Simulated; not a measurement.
## What other settings do to the phonons of Ba2H3F (built on the sites of a database entry of Ba2H3I)

Which inputs matter for the phonons of Ba2H3F (built on the sites of a database entry of Ba2H3I), and which break the run?

Calculated with an electronic-structure code; DFT PBEsol, scalar-relativistic, plane waves, PAW.

Most raw output is cut from this account.

The structure was built from a prototype and need not be the compound's stable phase.

**1. Starting point**

Symmetry: P-3m1, No. 164, trigonal system. The conventional cell has a = 4.294 Å, b = 4.294 Å, c = 5.979 Å, α = 90.00°, β = 90.00°, γ = 120.00°. Nearest to Ba lie 7 H at 2.49 to 2.89 Å and 3 F at 2.90 Å. Nearest to H lie 4 Ba at 2.49 to 2.74 Å and 3 H at 2.77 Å. Nearest to H lie 6 H at 2.77 Å and 6 Ba at 2.89 Å. Nearest to F lie 6 Ba at 2.90 Å. Farther neighbours and most contacts between anions are not listed.

**2. Zone-centre response**

The cell comes from relaxations at this level that are not shown. The zone centre comes first: it holds the modes that light can see, as far as symmetry allows. The response to a homogeneous field gives the Born charges and the dielectric tensor.

The input, input.yaml:

```yaml
crystal:
  lattice:
    - [4.2935918184, 2.8188e-06, 0.0]
    - [-2.1467983504, 3.7183581789, 0.0]
    - [0.0, 0.0, 5.9791168191]
  atoms:
    - { symbol: Ba, position: [0.6666666667, 0.3333333333, 0.7496983071] }
    - { symbol: Ba, position: [0.3333333333, 0.6666666667, 0.2503016929] }
    - { symbol: H, position: [0.6666666667, 0.3333333333, 0.2920896742] }
    - { symbol: H, position: [0.3333333333, 0.6666666667, 0.7079103258] }
    - { symbol: H, position: [0.0, 0.0, 0.5] }
    - { symbol: F, position: [0.0, 0.0, 0.0] }
kpoints:
  mp_grid: { grid: [6, 6, 4] }
hamiltonian:
  xc: pbesol
scf:
  occupations: { method: fixed }
output:
  eigenvalues: true
phonons:
  method: dfpt
  dielectric: true
  rigid_motions: translations
```

Launch:

```sh
$ dft run input.yaml --threads 8 --pin off --max-ram 14336MiB --backend cpu --events-out ev --progress --plain --runs-dir out
```

Wall time 23 s (8 threads of Arm Neoverse V2, shared host); peak memory 0.8 GiB; 2.7 min of CPU time.

Numbers from this step:

```
gap on the k-mesh                                       : 1.810 eV
volume per atom                                         : 15.91 Å³
sum-rule residual before enforcement                    : 1.21e-5 eV/Å²
miss of the charge sum rule                             : 0.004041 e
estimated error of the dielectric tensor                : 0.01488
estimated error of the Born charges                     : 0.01845 e
point group                                             : -3m
highest optical mode at the zone centre (no LO-TO term) : 1012 cm⁻¹
lowest optical zone-centre mode                         : 76.97 cm⁻¹
mean high-frequency dielectric constant                 : 4.592
largest Born charge (third of the trace)                : 2.385 e
mean static dielectric constant                         : 18.71
top of the zone-centre spectrum with the field          : 1113 cm⁻¹
```

Without the LO-TO term. Patterns of degenerate modes are one choice out of their space. Modes at Γ, with each element's share of the kinetic energy:

| mode | frequency (cm⁻¹) | symmetry | Ba % | H % | F % |
| --- | --- | --- | --- | --- | --- |
| 1 | 0.0 | acoustic | 93 | 1 | 6 |
| 2 | 0.0 | acoustic | 93 | 1 | 6 |
| 3 | 0.0 | acoustic | 93 | 1 | 6 |
| 4 | 77.0 | Eg | 100 | 0 | 0 |
| 5 | 77.0 | Eg | 100 | 0 | 0 |
| 6 | 110.1 | A1g | 99 | 1 | 0 |
| 7 | 125.1 | Eu | 7 | 0 | 93 |
| 8 | 125.1 | Eu | 7 | 0 | 93 |
| 9 | 159.0 | A2u | 7 | 4 | 88 |
| 10 | 432.8 | A2u | 0 | 96 | 4 |
| 11 | 494.5 | Eu | 0 | 99 | 0 |
| 12 | 494.5 | Eu | 0 | 99 | 0 |
| 13 | 500.9 | A1g | 1 | 99 | 0 |
| 14 | 736.5 | A2u | 0 | 98 | 2 |
| 15 | 1008.8 | Eg | 0 | 100 | 0 |
| 16 | 1008.8 | Eg | 0 | 100 | 0 |
| 17 | 1012.0 | Eu | 0 | 99 | 0 |
| 18 | 1012.0 | Eu | 0 | 99 | 0 |

Displacements in mode 4 (77.0 cm⁻¹), the largest set to 1:
```
Ba1  0.09  1.00  0.00
Ba2 -0.09 -1.00  0.00
H3  -0.06 -0.68  0.00
H4   0.06  0.68  0.00
H5   0.00  0.00  0.00
F6   0.00  0.00  0.00
```

Displacements in mode 10 (432.8 cm⁻¹), the largest set to 1:
```
Ba1  0.00  0.00  0.00
Ba2  0.00  0.00  0.00
H3   0.00  0.00  1.00
H4   0.00  0.00  1.00
H5   0.00  0.00 -0.10
F6   0.00  0.00 -0.06
```

Before it was imposed, the acoustic sum rule was missed by 1.2e-5 eV/Å² and the charge sum rule by 0.0040 e. Small misses are needed for a sound result but don't prove that mesh and cutoff are converged. The lowest optical mode is real, 77.0 cm⁻¹.

The log warns of the k mesh: “the force constants stand on the 6×6×4 k-mesh, whose period is 12.93 times the interband length at k = (0.0000, 0.0000, -0.5000), direct gap 2.804 eV, under 14: take them and everything formed from them as unconverged”.

**3. Response at finite wavevector**

Stability and thermal properties need the whole zone. Linear response on a 2×2×2 q mesh gives force constants as far as a supercell of that size would, and the tensors from the zone-centre run are typed in so that the long-range dipole term is interpolated apart.

input.yaml, the sections that differ from step 2:

```yaml
phonons:
  method: dfpt
  qmesh: [2, 2, 2]
  temperatures: { t_max: 1000, t_step: 50 }
  qpath:
    path:
      - [[0.0, 0.0, 0.0], [0.5, 0.0, 0.0], [0.33333333, 0.33333333, 0.0], [0.0, 0.0, 0.0], [0.0, 0.0, 0.5], [0.5, 0.0, 0.5], [0.33333333, 0.33333333, 0.5], [0.0, 0.0, 0.5]]
      - [[0.5, 0.0, 0.5], [0.5, 0.0, 0.0]]
      - [[0.33333333, 0.33333333, 0.5], [0.33333333, 0.33333333, 0.0]]
    npoints: 10
  non_analytic_term:
    high_frequency_dielectric_tensor: [[4.7524, 0.0, 0.0], [0.0, 4.7524, 0.0], [0.0, 0.0, 4.2701]]
    born_effective_charges:
      - { species: Ba, tensor: [[2.4634, 0.0, 0.0], [0.0, 2.4634, 0.0], [0.0, 0.0, 2.2286]] }
      - { species: Ba, tensor: [[2.4634, 0.0, 0.0], [0.0, 2.4634, 0.0], [0.0, 0.0, 2.2286]] }
      - { species: H, tensor: [[-1.0245, 0.0, 0.0], [0.0, -1.0245, 0.0], [0.0, 0.0, -1.0514]] }
      - { species: H, tensor: [[-1.0245, 0.0, 0.0], [0.0, -1.0245, 0.0], [0.0, 0.0, -1.0514]] }
      - { species: H, tensor: [[-1.2905, 0.0, 0.0], [0.0, -1.2905, 0.0], [0.0, 0.0, -0.7483]] }
      - { species: F, tensor: [[-1.5871, 0.0, 0.0], [0.0, -1.5871, 0.0], [0.0, 0.0, -1.606]] }
    source: "zone-centre run at this cell"
# crystal, kpoints, hamiltonian, scf, output: as in step 2
```

It took 52 s on 8 threads; peak memory 0.84 GiB.

This step gave:

```
sum-rule residual before enforcement                    : 1.79e-5 eV/Å²
lowest frequency on the path                            : -34.04 cm⁻¹
highest frequency on the path or at a solved wavevector : 1113 cm⁻¹
lowest mode on the q mesh (acoustic modes at Γ apart)   : -34.04 cm⁻¹
```

Frequencies (cm⁻¹) solved at each irreducible wavevector; negative means imaginary. Frequencies by wavevector, by row:

| q in reciprocal lattice units | star | mode 1 | mode 2 | mode 3 | mode 4 | mode 16 | mode 17 | mode 18 |
| --- | --- | --- | --- | --- | --- | --- | --- | --- |
| 0 0 0 | 1 | 0 | 0 | 0 | 77 | 1009 | 1012 | 1012 |
| 0 0 -0.5 | 1 | 51.7 | 51.7 | 56.2 | 56.2 | 1009 | 1013 | 1013 |
| 0 -0.5 0 | 3 | 31.3 | 58.7 | 73.3 | 80.9 | 993.6 | 1050 | 1054 |
| 0 -0.5 -0.5 | 3 | -34 | 65.6 | 67 | 76 | 994 | 1052 | 1053 |

Symmetry leaves 4 wavevectors to solve. The lowest mode among them, the acoustic zeros apart, lies at q = (0, -0.5, -0.5) and is imaginary, 34.0i cm⁻¹, so the energy falls along it.

**4. Test: a typed displacement of 0.3 Å**

The change under test: a typed displacement of 0.3 Å. A short step drowns in force noise and a long one picks up anharmonic terms. Against the base run the input also has finite displacements, to which this key belongs, in place of linear response, in the unit cell, no typed dielectric and Born tensors and a cap on SCF iterations.

input.yaml, the sections that differ from step 3:

```yaml
scf:
  occupations: { method: fixed }
  max_iter: 50
phonons:
  method: fd
  supercell: [1, 1, 1]
  amplitude: 0.3
# crystal, kpoints, hamiltonian, output: as in step 3
```

It took 24 s on 8 threads; peak memory 0.48 GiB.

Numbers from this step:

| Item | Value |
| --- | --- |
| sum-rule residual before enforcement | 4.82e-4 eV/Å² |
| lowest optical zone-centre mode | 76.98 cm⁻¹ |

Without the LO-TO term. Patterns of degenerate modes are one choice out of their space. The modes at Γ (shares of kinetic energy by element, %):

| mode | frequency (cm⁻¹) | symmetry | Ba % | H % | F % |
| --- | --- | --- | --- | --- | --- |
| 1 | 0.0 | acoustic | 93 | 1 | 6 |
| 2 | 0.0 | acoustic | 93 | 1 | 6 |
| 3 | 0.0 | acoustic | 93 | 1 | 6 |
| 4 | 77.0 | Eg | 100 | 0 | 0 |
| 5 | 77.0 | Eg | 100 | 0 | 0 |
| 6 | 110.1 | A1g | 99 | 1 | 0 |
| 7 | 125.2 | Eu | 7 | 0 | 93 |
| 8 | 125.2 | Eu | 7 | 0 | 93 |
| 9 | 159.0 | A2u | 7 | 4 | 88 |
| 10 | 432.7 | A2u | 0 | 96 | 4 |
| 11 | 494.6 | Eu | 0 | 99 | 0 |
| 12 | 494.6 | Eu | 0 | 99 | 0 |
| 13 | 500.9 | A1g | 1 | 99 | 0 |
| 14 | 736.4 | A2u | 0 | 98 | 2 |
| 15 | 1008.9 | Eg | 0 | 100 | 0 |
| 16 | 1008.9 | Eg | 0 | 100 | 0 |
| 17 | 1012.1 | Eu | 0 | 99 | 0 |
| 18 | 1012.1 | Eu | 0 | 99 | 0 |

With finite displacements and a typed displacement of 0.3 Å in place of linear response, the modes at Γ move by up to 0.1 cm⁻¹. The program judged the typed step too long and went on with 0.01875 Å, as its log says.

**5. Test: response accuracy low**

The change under test: response accuracy low. The key sets when the response loops end. Against the base run the input also has its own field response in place of the typed tensors.

input.yaml, the sections that differ from step 4:

```yaml
scf:
  occupations: { method: fixed }
phonons:
  method: dfpt
  dielectric: true
  rigid_motions: translations
  qmesh: [2, 2, 2]
  temperatures: { t_max: 1000, t_step: 50 }
  qpath:
    path:
      - [[0.0, 0.0, 0.0], [0.5, 0.0, 0.0], [0.33333333, 0.33333333, 0.0], [0.0, 0.0, 0.0], [0.0, 0.0, 0.5], [0.5, 0.0, 0.5], [0.33333333, 0.33333333, 0.5], [0.0, 0.0, 0.5]]
      - [[0.5, 0.0, 0.5], [0.5, 0.0, 0.0]]
      - [[0.33333333, 0.33333333, 0.5], [0.33333333, 0.33333333, 0.0]]
    npoints: 10
  response_accuracy: low
# crystal, kpoints, hamiltonian, output: as in step 4
```

It took 60 s on 8 threads; peak memory 0.85 GiB; 7.3 min of CPU time.

Numbers from this step:

* sum-rule residual before enforcement: 2.09e-5 eV/Å²
* lowest optical zone-centre mode: 76.97 cm⁻¹

Frequencies (cm⁻¹) solved at each irreducible wavevector; negative means imaginary. Frequencies by wavevector, by row:

| q in reciprocal lattice units | star | mode 1 | mode 2 | mode 3 | mode 4 | mode 16 | mode 17 | mode 18 |
| --- | --- | --- | --- | --- | --- | --- | --- | --- |
| 0 0 0 | 1 | 0 | 0 | 0 | 77 | 1009 | 1012 | 1012 |
| 0 0 -0.5 | 1 | 51.7 | 51.7 | 56.2 | 56.2 | 1009 | 1013 | 1013 |
| 0 -0.5 0 | 3 | 31.3 | 58.7 | 73.3 | 80.9 | 993.6 | 1050 | 1054 |
| 0 -0.5 -0.5 | 3 | -34 | 65.6 | 67 | 76 | 994 | 1052 | 1053 |

Without the LO-TO term. Patterns of degenerate modes are one choice out of their space. The modes at Γ (shares of kinetic energy by element, %):

(Unchanged from step 2.)

With response accuracy low the modes on the same q mesh, paired by rank, move by less than 0.1 cm⁻¹.

The log warns of the k mesh: “the force constants stand on the 6×6×4 k-mesh, whose period is 12.93 times the interband length at k = (0.0000, 0.0000, -0.5000), direct gap 2.804 eV, under 14: take them and everything formed from them as unconverged”.

**6. Outcome**

| Quantity | Value |
| --- | --- |
| highest optical mode at the zone centre (no LO-TO term), base | 1012 cm⁻¹ |
| lowest optical zone-centre mode, base | 77.0 cm⁻¹ |
| highest optical mode at the zone centre (no LO-TO term), a typed displacement of 0.3 Å | 1012 cm⁻¹ |
| lowest optical zone-centre mode, a typed displacement of 0.3 Å | 77.0 cm⁻¹ |
| highest optical mode at the zone centre (no LO-TO term), response accuracy low | 1012 cm⁻¹ |
| lowest optical zone-centre mode, response accuracy low | 77.0 cm⁻¹ |

With finite displacements and a typed displacement of 0.3 Å in place of linear response, the modes at Γ move by up to 0.1 cm⁻¹. The program judged the typed step too long and went on with 0.01875 Å, as its log says. With response accuracy low the modes on the same q mesh, paired by rank, move by less than 0.1 cm⁻¹. The base run itself has imaginary modes: it ran to its end, but the structure is not a minimum. With the field response the log warns that the k mesh is coarse for the force constants too, so the frequencies may not be converged. The q mesh stands for a supercell only 8.6 Å across, so branches between the solved wavevectors are rough. The program warns that the interpolation holds no quadrupole term, so branches close to Γ can be off in this crystal. Spin-orbit coupling is left out, which can matter for the heavy elements here. The starting cell was built on a prototype and not taken from a measurement, so the phase need not exist. These are harmonic frequencies at zero temperature: anharmonic shifts, linewidths and thermal expansion are left out.

[Logs are printed without paths, hosts, clocks, repeated set-up lines and the standing remarks that a program may print on its own settings, such as how far it seeks lower states.]

[Hosts, paths, dates, database ids (printed as entryN), source tags and the programs' standing remarks are cut or masked in the printed files.]
